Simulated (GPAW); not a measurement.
```xyz
5
Lattice="3.654 0.000 0.000 -1.827 3.165 0.000 0.000 0.000 19.990" Properties=species:S:1:pos:R:3 subject="Alpha-Ga2S3 ferroelectric layer monolayer: simulated STM images" method="GPAW, PAW setups; slab in vacuum (and 1 further level or step)" program="GPAW 26.7.0" settings_of_one_run="mode pw, cutoff 400 eV, PBE, k mesh (9, 9), fermi-dirac smearing, smearing width 0.05 eV, nbands 200, dipole on, probe 4.8 Å, height 3.5 Å, vac 7 Å, STM (-2, -1, 1.5) V" cost="3 runs, 3.8 min in all on 1 thread of AMD EPYC 9B45 (Zen 5), shared host (the runs of this entry)" notes="The levels nearest the Fermi level on the mesh lie 1.61 eV apart, so the slab is gapped there: the smearing puts the Fermi level inside the gap, and from either face the ionisation energy is the work function plus 0.86 eV. Both are Kohn-Sham levels on the mesh, and semilocal gaps are too small, so the affinity tends to come out too large and the ionisation energy too small. The images are of Tersoff-Hamann type: an s-wave tip, no tip-sample forces, heights closer than in a microscope. The relaxation of atoms and cell ran in a fully periodic cell without the dipole layer, so the atoms of this polar layer felt a small spurious field. The layer’s cell and atoms come from the relaxation; spin-orbit coupling and temperature are left out." work_function_upper_and_lower_face_fermi_level_placed_in_the_gap_by_the_smearing="6.029 and 4.558 eV" ionisation_energy_from_the_upper_face_highest_filled_level_on_the_mesh="6.89 eV" electron_affinity_from_the_upper_face_lowest_empty_kohn_sham_level_on_the_mesh="5.29 eV" dipole_along_the_normal="-0.0943 e Å" corrugation_at_minus_2_v="0.325 Å" corrugation_at_1p5_v="0.218 Å"
S     0.000    0.000    7.000
Ga    0.000    2.110    8.065
S     0.000    2.110   10.305
Ga    1.827    1.055   11.839
S     0.000    0.000   12.990
```

[Logs are printed without paths, hosts, clocks, repeated set-up lines and the standing remarks that a program may print on its own settings, such as how far it seeks lower states.]

[Hosts, paths, dates, database ids (printed as entryN), source tags and the programs' standing remarks are cut or masked in the printed files.]
